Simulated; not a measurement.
# linear enediyne with direct metal-carbon ends, between Au (111) faces with adatoms

Wanted: the relaxed junction, T(E), conductance and thermopower.

Program: an electronic-structure code. Level of theory: DFT PBE, plane waves, PAW; relaxation of a junction, electrodes held but for their tips, in the first sound run; inputs show where later runs differ. Results are calculated unless marked as measured.

### Step 1. The structure

The cell holds 55 atoms: 47 Au, 6 C and 2 H. Its edges and angles: a = 8.825 Å, b = 8.825 Å, c = 24.174 Å, α = 90.0°, β = 90.0°, γ = 60.0°. Electrodes: Au (111) 3x3 face with an adatom; the apex atoms were set 10.100 Å apart; the free molecule is C#C/C=C/C#C. Regions: lower lead, 28 atoms (28 Au); bridge, 8 atoms (6 C and 2 H); upper lead, 19 atoms (19 Au). The structure is stacked along c, and the current runs across the ab planes.

### Step 2. Relaxing the junction

The bridge and the electrodes' tips relax, while 45 atoms stay at the lead's spacing, so that the ends still repeat as a lead.

input.yaml

```yaml
crystal:
  lattice:
    - [8.8246926292, 0.0, 0.0]
    - [4.4123463146, 7.6424079975, 0.0]
    - [0.0, 0.0, 24.174334814]
  atoms:
    - { symbol: Au, position: [0.833333333, 0.833333333, 0.0] }
    - { symbol: Au, position: [0.833333333, 0.166666667, 0.0] }
    - { symbol: Au, position: [0.833333333, 0.5, 0.0] }
    - { symbol: Au, position: [0.166666667, 0.833333333, 0.0] }
    - { symbol: Au, position: [0.166666667, 0.166666667, 0.0] }
    - { symbol: Au, position: [0.166666667, 0.5, 0.0] }
    - { symbol: Au, position: [0.5, 0.833333333, 0.0] }
    - { symbol: Au, position: [0.5, 0.166666667, 0.0] }
    - { symbol: Au, position: [0.5, 0.5, 0.0] }
    - { symbol: Au, position: [0.944444444, 0.944444444, 0.099352356] }
    - { symbol: Au, position: [0.944444444, 0.277777778, 0.099352356] }
    - { symbol: Au, position: [0.944444444, 0.611111111, 0.099352356] }
    - { symbol: Au, position: [0.277777778, 0.944444444, 0.099352356] }
    - { symbol: Au, position: [0.277777778, 0.277777778, 0.099352356] }
    - { symbol: Au, position: [0.277777778, 0.611111111, 0.099352356] }
    - { symbol: Au, position: [0.611111111, 0.944444444, 0.099352356] }
    - { symbol: Au, position: [0.611111111, 0.277777778, 0.099352356] }
    - { symbol: Au, position: [0.611111111, 0.611111111, 0.099352356] }
    - { symbol: Au, position: [0.055555556, 0.055555556, 0.198704712] }
    - { symbol: Au, position: [0.055555556, 0.388888889, 0.198704712] }
    - { symbol: Au, position: [0.055555556, 0.722222222, 0.198704712] }
    - { symbol: Au, position: [0.388888889, 0.055555556, 0.198704712] }
    - { symbol: Au, position: [0.388888889, 0.388888889, 0.198704712] }
    - { symbol: Au, position: [0.388888889, 0.722222222, 0.198704712] }
    - { symbol: Au, position: [0.722222222, 0.055555556, 0.198704712] }
    - { symbol: Au, position: [0.722222222, 0.388888889, 0.198704712] }
    - { symbol: Au, position: [0.722222222, 0.722222222, 0.198704712] }
    - { symbol: Au, position: [0.5, 0.5, 0.291102403] }
    - { symbol: C, position: [0.474153633, 0.499999899, 0.37520174] }
    - { symbol: C, position: [0.458957339, 0.499999849, 0.424545482] }
    - { symbol: C, position: [0.440295416, 0.499999821, 0.482917936] }
    - { symbol: C, position: [0.559704626, 0.499999822, 0.517082058] }
    - { symbol: C, position: [0.541042692, 0.499999848, 0.575454513] }
    - { symbol: C, position: [0.525846375, 0.499999895, 0.624798256] }
    - { symbol: H, position: [0.325422377, 0.499999822, 0.499065137] }
    - { symbol: H, position: [0.674577659, 0.499999822, 0.500934853] }
    - { symbol: Au, position: [0.5, 0.5, 0.708897597] }
    - { symbol: Au, position: [0.277777778, 0.277777778, 0.801295288] }
    - { symbol: Au, position: [0.277777778, 0.611111111, 0.801295288] }
    - { symbol: Au, position: [0.277777778, 0.944444444, 0.801295288] }
    - { symbol: Au, position: [0.611111111, 0.277777778, 0.801295288] }
    - { symbol: Au, position: [0.611111111, 0.611111111, 0.801295288] }
    - { symbol: Au, position: [0.611111111, 0.944444444, 0.801295288] }
    - { symbol: Au, position: [0.944444444, 0.277777778, 0.801295288] }
    - { symbol: Au, position: [0.944444444, 0.611111111, 0.801295288] }
    - { symbol: Au, position: [0.944444444, 0.944444444, 0.801295288] }
    - { symbol: Au, position: [0.388888889, 0.388888889, 0.900647644] }
    - { symbol: Au, position: [0.388888889, 0.722222222, 0.900647644] }
    - { symbol: Au, position: [0.388888889, 0.055555556, 0.900647644] }
    - { symbol: Au, position: [0.722222222, 0.388888889, 0.900647644] }
    - { symbol: Au, position: [0.722222222, 0.722222222, 0.900647644] }
    - { symbol: Au, position: [0.722222222, 0.055555556, 0.900647644] }
    - { symbol: Au, position: [0.055555556, 0.388888889, 0.900647644] }
    - { symbol: Au, position: [0.055555556, 0.722222222, 0.900647644] }
    - { symbol: Au, position: [0.055555556, 0.055555556, 0.900647644] }
kpoints:
  mp_grid: { grid: [2, 2, 1] }
scf:
  occupations: { method: fermi_dirac, width: 0.1 }
hamiltonian:
  xc: pbe
relax:
  constraints:
    - { sites: [0, 1, 2, 3, 4, 5, 6, 7, 8, 9, 10, 11, 12, 13, 14, 15, 16, 17, 18, 19, 20, 21, 22, 23, 24, 25, 26, 37, 38, 39, 40, 41, 42, 43, 44, 45, 46, 47, 48, 49, 50, 51, 52, 53, 54] }
  f_tol: 0.05
  max_steps: 35
```

Command:

```console
$ dft run input.yaml --threads 4 --pin off --max-ram 16384MiB --backend cpu --events-out ev --progress --plain --runs-dir out
```

Numbers of over 12 decimals in the logs are rounded to 6 here.

The log of the run:

```text
Warning: the atoms were moved onto the symmetric positions of the space group found under crystal.symmetry.tolerance 1.0e-5 (fractional; no operation is sought that the atoms, as they stand in a round, miss by more than twice it, and no atom is moved by as much as it), and the run uses the moved positions. Before a round's move an operation carried an atom to 2.63e-6 Å from where it should land, the largest such dist [...]
Engine: dft, aarch64-unknown-linux-gnu
Pseudopotentials: kind: paw
Pseudopotential: Au, paw, valence charge 19, recommended cutoff 420 eV (normal), Au.paw
Pseudopotential: C, paw, valence charge 4, recommended cutoff 420 eV (normal), C.paw
Pseudopotential: H, paw, valence charge 1, recommended cutoff 420 eV (normal), H.paw
Functional definition: PBE
  parameter kappa = 0.804
  parameter beta = 0.066725
  exchange = pbe_x(kappa = kappa, mu = beta*pi^2/3)
  correlation = pbe_c(beta = beta)
Crystal: 55 atoms, lattice volume = 1630.363 Å³
Basis set: ecut = 420 eV, 31815 PW (Γ), exchange–correlation on 120×120×324 points (8 copies of the dense FFT grid, shifted against one another)
Bands: 552, of which v1, the nominal top of the filled ones, is band 460 counted from 1 (459 counted from 0)
Symmetry: 2 space group operations
Space group: P-1 (ITA 2), of the structure as read, at distance tolerance 1.2e-4 Å
k-points: 4
Non-local potential: Au, projectors of the file, l = 0: 3, l = 1: 2, l = 2: 2, l = 3: 1
Non-local potential: C, projectors of the file, l = 0: 2, l = 1: 2, l = 2: 1
Non-local potential: H, projectors of the file, l = 0: 2, l = 1: 1
PAW form: soft (Blöchl's): semilocal exchange-correlation on the pseudo side does not see the compensation charge
PAW one-centre angular grid: Au, 590 points (default); XC on 64 Gauss nodes
PAW one-centre angular grid: C, 110 points (default); XC on 64 Gauss nodes
PAW one-centre angular grid: H, 110 points (default); XC on 64 Gauss nodes
Initial density: superposition of atomic densities (neutral atoms: chi_scale 0, normalization atom), corrected by the library's trained network
Initial wavefunctions: pseudopotential atomic-orbital guess
Functional: x = pbe(κ = 0.804, μ = 0.219515), c = pbe(β = 0.066725)
SCF iter   1: F=—  HF=-619542.295810 eV  |F-HF|=—  |Δ(HF+E_count)|=         —  Δρ=5.17e-3  dr2=7.45e0  ethr=1.77e-3  ⟨swp⟩=6.0  Hψ=8384  notcnv=0  defer=169
preconditioner: auto → LDOS  [metal: Δε(μ)=0.003 eV  Ē_g=8.849 eV  σ=0.100 eV  W_gap=0.01  n_scr=426 (ndim 8)  ℏωp=21.4 eV  f_vac=0.403  D(μ)=35.16/eV (n_scr^D=212)  β→1.0]
SCF iter   2: F=—  HF=-619542.209649 eV  |F-HF|=—  |Δ(HF+E_count)|=   8.62e-2  Δρ=1.02e-2  dr2=1.17e1  ethr=8.11e-4  ⟨swp⟩=2.2  Hψ=2695  notcnv=0  defer=254
SCF iter   3: F=—  HF=-619541.726473 eV  |F-HF|=—  |Δ(HF+E_count)|=   4.83e-1  Δρ=2.01e-3  dr2=2.90e-1  ethr=8.11e-4  ⟨swp⟩=1.0  Hψ=2540  notcnv=0  defer=248
SCF iter   4: F=—  HF=-619541.710027 eV  |F-HF|=—  |Δ(HF+E_count)|=   1.64e-2  Δρ=1.40e-3  dr2=1.53e-1  ethr=3.15e-5  ⟨swp⟩=2.0  Hψ=3032  notcnv=0  defer=248
SCF iter   5: F=—  HF=-619541.715794 eV  |F-HF|=—  |Δ(HF+E_count)|=   5.77e-3  Δρ=1.81e-3  dr2=4.38e-1  ethr=1.67e-5  ⟨swp⟩=2.0  Hψ=1980  notcnv=0  defer=248  recentre
SCF iter   6: F=—  HF=-619541.697146 eV  |F-HF|=—  |Δ(HF+E_count)|=   1.86e-2  Δρ=2.54e-4  dr2=6.30e-3  ethr=1.67e-5  ⟨swp⟩=2.0  Hψ=2215  notcnv=0  defer=248
SCF iter   7: F=—  HF=-619541.699383 eV  |F-HF|=—  |Δ(HF+E_count)|=   2.24e-3  Δρ=7.97e-5  dr2=4.99e-4  ethr=6.86e-7  ⟨swp⟩=2.0  Hψ=3306  notcnv=0  defer=245
SCF iter   8: F=-619541.699337 eV  HF=-619541.699368 eV  |F-HF|=3.11e-5  |Δ(HF+E_count)|=   1.47e-5  Δρ=3.27e-5  dr2=3.96e-5  ethr=6.80e-9  ⟨swp⟩=3.0  Hψ=7760  notcnv=0
SCF 1 converged in 8 iterations: F = -619541.699337 eV  dr2 = 3.96e-5
  greatest PAW one-centre occupation: 1.000 electrons in one spin orbital (limit 2), on the Au atom at site 38 (counted from 0), in its partial waves of l = 0
relax step   1: F+E_penalty+E_count = -619541.69933736 eV  Δ(F+E_penalty+E_count) = +0.000e0 eV  max|allowed force component| = 4.625e0 eV/Å  Δτ_max = 0.0000 Å  (8 SCF iters, dr2 threshold 6.25e-5 eV, accepted)
Initial density: handed on by an earlier stage of this run
Initial wavefunctions: those handed on with the density
iter 1 solved again at ethr=2.46e-4 eV; its pass at ethr=3.10e-3 eV (dr2=2.26e0 eV) is discarded
SCF iter   1: F=—  HF=-619542.114820 eV  |F-HF|=—  |Δ(HF+E_count)|=         —  Δρ=5.59e-3  dr2=2.19e0  ethr=2.46e-4  ⟨swp⟩=1.0  Hψ=7944  notcnv=0  defer=201
preconditioner: auto → LDOS  [metal: Δε(μ)=0.066 eV  Ē_g=8.985 eV  σ=0.100 eV  W_gap=0.16  n_scr=426 (ndim 8)  ℏωp=21.4 eV  f_vac=0.404  D(μ)=34.57/eV (n_scr^D=212)  β→1.0]
SCF iter   2: F=—  HF=-619541.982707 eV  |F-HF|=—  |Δ(HF+E_count)|=   1.32e-1  Δρ=1.85e-3  dr2=1.08e-1  ethr=2.39e-4  ⟨swp⟩=2.0  Hψ=3115  notcnv=0  defer=201
SCF iter   3: F=—  HF=-619541.988916 eV  |F-HF|=—  |Δ(HF+E_count)|=   6.21e-3  Δρ=9.91e-4  dr2=2.62e-2  ethr=1.17e-5  ⟨swp⟩=3.0  Hψ=4669  notcnv=0  defer=209
SCF iter   4: F=—  HF=-619541.985579 eV  |F-HF|=—  |Δ(HF+E_count)|=   3.34e-3  Δρ=2.08e-4  dr2=1.30e-3  ethr=2.86e-6  ⟨swp⟩=3.0  Hψ=4089  notcnv=0  defer=209
SCF iter   5: F=—  HF=-619541.985749 eV  |F-HF|=—  |Δ(HF+E_count)|=   1.70e-4  Δρ=7.52e-5  dr2=1.04e-4  ethr=1.41e-7  ⟨swp⟩=2.8  Hψ=3233  notcnv=0  defer=209
SCF iter   6: F=-619541.985757 eV  HF=-619541.985766 eV  |F-HF|=8.65e-6  |Δ(HF+E_count)|=   1.74e-5  Δρ=2.10e-5  dr2=1.41e-5  ethr=1.09e-8  ⟨swp⟩=3.0  Hψ=7940  notcnv=0
SCF 2 converged in 6 iterations: F = -619541.985757 eV  dr2 = 1.41e-5
relax step   2: F+E_penalty+E_count = -619541.98575750 eV  Δ(F+E_penalty+E_count) = -2.864e-1 eV  max|allowed force component| = 1.177e0 eV/Å  Δτ_max = 0.0667 Å  (6 SCF iters, dr2 threshold 1.00e-4 eV, accepted)
SCF iter   1: F=—  HF=-619542.041763 eV  |F-HF|=—  |Δ(HF+E_count)|=         —  Δρ=2.51e-3  dr2=1.99e-1  ethr=1.34e-3  ⟨swp⟩=5.0  Hψ=5366  notcnv=0  defer=50
preconditioner: auto → LDOS  [metal: Δε(μ)=0.116 eV  Ē_g=8.976 eV  σ=0.100 eV  W_gap=0.28  n_scr=426 (ndim 8)  ℏωp=21.4 eV  f_vac=0.403  D(μ)=33.33/eV (n_scr^D=188)  β→1.0]
SCF iter   2: F=—  HF=-619542.022603 eV  |F-HF|=—  |Δ(HF+E_count)|=   1.92e-2  Δρ=8.12e-4  dr2=1.33e-2  ethr=2.16e-5  ⟨swp⟩=3.0  Hψ=3635  notcnv=0  defer=166
SCF iter   3: F=—  HF=-619542.023812 eV  |F-HF|=—  |Δ(HF+E_count)|=   1.21e-3  Δρ=3.00e-4  dr2=2.16e-3  ethr=1.45e-6  ⟨swp⟩=3.0  Hψ=4297  notcnv=0  defer=166
SCF iter   4: F=—  HF=-619542.023300 eV  |F-HF|=—  |Δ(HF+E_count)|=   5.12e-4  Δρ=1.17e-4  dr2=2.18e-4  ethr=2.35e-7  ⟨swp⟩=2.2  Hψ=3110  notcnv=0  defer=166
[...]
SCF converged after 6 iterations
Free energy (F): -619542.031819 eV
Harris-Foulkes:  -619542.031819 eV  (|F-HF|=3.31e-8)
Internal energy: -619540.984437 eV  (E = F + TS)
E sigma→0 (E₀):  -619541.508128 eV
Entropy (-TS):   -1.047381 eV (-19.043 meV/atom)
Fermi energy:    7.658597 eV
--- Per-component energies (eV) ---
  E_band       = -20961.420733
  E_kinetic    = 28933.741764
  E_local      = -1005796.928251  (includes V_loc(G=0)·N_el)
  E_nonlocal   = 3664.702438
  E_hartree    = 491269.892074
  E_xc         = -10982.345930
  E_vxc        = -13259.110311  (∫ρ·V_xc dr)
  E_paw        = -456815.743326  (= ΣΔE_a)
  E_vpaw       = -17043.648755  (= ΣTr[D̂ρ^β])
  E_aug_tail   = 0.063070  (compensation charges beyond the density's cutoff)
  E_ewald      = 330185.633724
  E_smearing   = -1.047381  (= −TS)
  E_closure    = 0.000000  (closes the sum)
  Σ components = -619542.031819   (vs F -619542.031819, Δ=0.00e0)
--- Forces (eV/Å), atoms counted from 1 ---
  atom   1  Au    -0.00290549     0.00087115     0.00075131
  atom   2  Au     0.00160055    -0.00263671     0.00111242
  atom   3  Au     0.00431928    -0.00012410     0.00061428
  atom   4  Au    -0.00160055     0.00263671    -0.00111242
  atom   5  Au     0.00290549    -0.00087115    -0.00075131
  atom   6  Au    -0.00431928     0.00012410    -0.00061428
  atom   7  Au     0.00382181     0.00678514    -0.00027158
  atom   8  Au    -0.00382181    -0.00678514     0.00027158
  atom   9  Au     0.00000000     0.00000000     0.00000000
  atom  10  Au    -0.00846080    -0.00270782    -0.23332544
  atom  11  Au    -0.04378216     0.02401778    -0.18409683
  atom  12  Au    -0.00140517     0.00796474    -0.22402184
  atom  13  Au    -0.00178886    -0.05666729    -0.18391806
  atom  14  Au     0.04413363     0.02583664    -0.18095502
  atom  15  Au    -0.00226068     0.00681344    -0.32124369
  atom  16  Au     0.01040312    -0.00510445    -0.22902193
  atom  17  Au     0.00091349    -0.00990292    -0.32649770
  atom  18  Au     0.00345042     0.00590422    -0.32612454
  atom  19  Au     0.00048300     0.00041630     0.08389115
  atom  20  Au     0.00231288     0.00119277     0.08780533
  atom  21  Au    -0.08231226     0.04558505     0.13124762
  atom  22  Au    -0.00029796     0.00264388     0.08679944
  atom  23  Au    -0.10507996    -0.09039745     0.24585295
  atom  24  Au     0.01396618     0.13730467     0.26476680
  atom  25  Au    -0.00016482    -0.07360077     0.13941184
  atom  26  Au     0.08321947    -0.06337428     0.28421383
  atom  27  Au     0.07525433     0.04209101     0.13896172
  atom  28  Au     0.00304990     0.00076843    -0.00719222
  atom  29  C     -0.00052558    -0.00050954     0.01041559
  atom  30  C     -0.00559367    -0.00012511     0.01168591
  atom  31  C     -0.00497750    -0.00034021    -0.00139347
  atom  32  C      0.00497750     0.00034021     0.00139347
  atom  33  C      0.00559367     0.00012511    -0.01168591
  atom  34  C      0.00052558     0.00050954    -0.01041559
  atom  35  H     -0.00864186    -0.00131627    -0.01069766
  atom  36  H      0.00864186     0.00131627     0.01069766
  atom  37  Au    -0.00304990    -0.00076843     0.00719222
  atom  38  Au    -0.07525433    -0.04209101    -0.13896172
  atom  39  Au    -0.08321947     0.06337428    -0.28421383
  atom  40  Au     0.00016482     0.07360077    -0.13941184
[...]
atom  44  Au     0.08231226    -0.04558505    -0.13124762
  atom  45  Au    -0.00231288    -0.00119277    -0.08780533
  atom  46  Au    -0.00048300    -0.00041630    -0.08389115
  atom  47  Au    -0.00345042    -0.00590422     0.32612454
  atom  48  Au    -0.00091349     0.00990292     0.32649770
  atom  49  Au    -0.01040312     0.00510445     0.22902193
  atom  50  Au     0.00226068    -0.00681344     0.32124369
  atom  51  Au    -0.04413363    -0.02583664     0.18095502
  atom  52  Au     0.00178886     0.05666729     0.18391806
  atom  53  Au     0.00140517    -0.00796474     0.22402184
  atom  54  Au     0.04378216    -0.02401778     0.18409683
  atom  55  Au     0.00846080     0.00270782     0.23332544
  max |Σ_I F_I| component: 1.67e-16 eV/Å
--- Relaxed structure (6 steps of the walk, 6 accepted, 0 SCFs on fresh bases) ---
  F+E_penalty+E_count = -619542.03181870 eV   max|allowed force component| = 1.169e-2 eV/Å
  atoms:
    - { symbol: Au, position: [0.833333, 0.833333, 1.7662639244322423e-18] }
    - { symbol: Au, position: [0.833333, 0.166667, 1.7662639244322423e-18] }
    - { symbol: Au, position: [0.833333, 0.5, 1.7662639244322423e-18] }
    - { symbol: Au, position: [0.166667, 0.833333, 1.7662639244322423e-18] }
    - { symbol: Au, position: [0.166667, 0.166667, 1.7662639244322423e-18] }
    - { symbol: Au, position: [0.166667, 0.5, 1.7662639244322423e-18] }
    - { symbol: Au, position: [0.500000, 0.833333, 1.7662639244322423e-18] }
    - { symbol: Au, position: [0.500000, 0.166667, 1.7662639244322423e-18] }
    - { symbol: Au, position: [0.5, 0.5, 1.7662639244322423e-18] }
    - { symbol: Au, position: [0.944444, 0.944444, 0.099352] }
    - { symbol: Au, position: [0.944444444, 0.277778, 0.099352] }
    - { symbol: Au, position: [0.944444, 0.611111, 0.099352] }
    - { symbol: Au, position: [0.277778, 0.944444, 0.099352] }
    - { symbol: Au, position: [0.277778, 0.277778, 0.099352] }
    - { symbol: Au, position: [0.277778, 0.611111, 0.099352] }
    - { symbol: Au, position: [0.611111111, 0.944444, 0.099352] }
    - { symbol: Au, position: [0.611111, 0.277778, 0.099352] }
    - { symbol: Au, position: [0.611111, 0.611111, 0.099352] }
    - { symbol: Au, position: [0.055556, 0.055556, 0.198705] }
    - { symbol: Au, position: [0.055556, 0.388889, 0.198705] }
    - { symbol: Au, position: [0.055556, 0.722222, 0.198705] }
    - { symbol: Au, position: [0.388889, 0.055556, 0.198705] }
    - { symbol: Au, position: [0.388889, 0.388889, 0.198705] }
    - { symbol: Au, position: [0.388889, 0.722222, 0.198705] }
    - { symbol: Au, position: [0.722222, 0.055556, 0.198705] }
    - { symbol: Au, position: [0.722222, 0.388889, 0.198705] }
    - { symbol: Au, position: [0.722222, 0.722222, 0.198705] }
    - { symbol: Au, position: [0.498764, 0.501967, 0.290991] }
    - { symbol: C, position: [0.485063, 0.500050, 0.371735] }
    - { symbol: C, position: [0.471866, 0.499360, 0.422889] }
    - { symbol: C, position: [0.445505, 0.498280, 0.479840] }
    - { symbol: C, position: [0.554495, 0.501720, 0.520160] }
    - { symbol: C, position: [0.528134, 0.500640, 0.577111] }
    - { symbol: C, position: [0.514937, 0.499950, 0.628265] }
    - { symbol: H, position: [0.328993, 0.494440, 0.493229] }
    - { symbol: H, position: [0.671007, 0.505560, 0.506771] }
    - { symbol: Au, position: [0.501236, 0.498033, 0.709009] }
    - { symbol: Au, position: [0.277778, 0.277778, 0.801295] }
    - { symbol: Au, position: [0.277778, 0.611111, 0.801295] }
    - { symbol: Au, position: [0.277778, 0.944444, 0.801295] }
    - { symbol: Au, position: [0.611111, 0.277778, 0.801295] }
    - { symbol: Au, position: [0.611111, 0.611111, 0.801295] }
    - { symbol: Au, position: [0.611111111, 0.944444, 0.801295] }
    - { symbol: Au, position: [0.944444444, 0.277778, 0.801295] }
    - { symbol: Au, position: [0.944444, 0.611111, 0.801295] }
    - { symbol: Au, position: [0.944444, 0.944444, 0.801295] }
    - { symbol: Au, position: [0.388889, 0.388889, 0.900647644] }
    - { symbol: Au, position: [0.388889, 0.722222, 0.900647644] }
    - { symbol: Au, position: [0.388889, 0.055556, 0.900647644] }
    - { symbol: Au, position: [0.722222, 0.388889, 0.900647644] }
    - { symbol: Au, position: [0.722222, 0.722222, 0.900647644] }
    - { symbol: Au, position: [0.722222, 0.055556, 0.900647644] }
    - { symbol: Au, position: [0.055556, 0.388889, 0.900647644] }
    - { symbol: Au, position: [0.055556, 0.722222, 0.900647644] }
    - { symbol: Au, position: [0.055556, 0.055556, 0.900647644] }
```

Elapsed: 6.2 min, on 4 threads of Arm Neoverse V2, shared host; peak memory 11 GiB; 24 min of CPU time.

The steps of the relaxation:

```
step  energy less that of the first step (eV)  largest force component (eV/Å)
   1                                   0.0000                          4.6255
   2                                  -0.2864                          1.1766
   3                                  -0.3239                          0.3721
   4                                  -0.3295                          0.1580
   5                                  -0.3320                          0.0638
   6                                  -0.3325                          0.0117
```

Forces are held to the 2 operations that the run works with; a distortion that breaks them can't arise in this run.

The atoms that moved most (Å):

```
atom      dx      dy      dz  length
 H36  -0.007   0.042   0.141   0.148
 H35   0.007  -0.042  -0.141   0.148
 C29   0.096   0.000  -0.084   0.128
 C34  -0.096   0.000   0.084   0.128
 C30   0.111  -0.005  -0.040   0.118
 C33  -0.111   0.005   0.040   0.118
 C32  -0.038   0.013   0.074   0.085
 C31   0.038  -0.013  -0.074   0.085
```

Numbers from this step:

| Item | Value |
| --- | --- |
| energy at zero smearing | -619541.5081 eV |

The largest force component on a free atom ends at 0.012 eV/Å, under the limit of 0.05. The apex atoms end 10.11 Å apart, and their nearest bridge atoms lie at 1.96 Å (Au–C) and 1.96 Å (Au–C).

(Part 1 of 3 ends here.)

[Logs are printed without paths, hosts, clocks, repeated set-up lines and the standing remarks that a program may print on its own settings, such as how far it seeks lower states.]

[Hosts, paths, dates, database ids (printed as entryN), source tags and the programs' standing remarks are cut or masked in the printed files.]
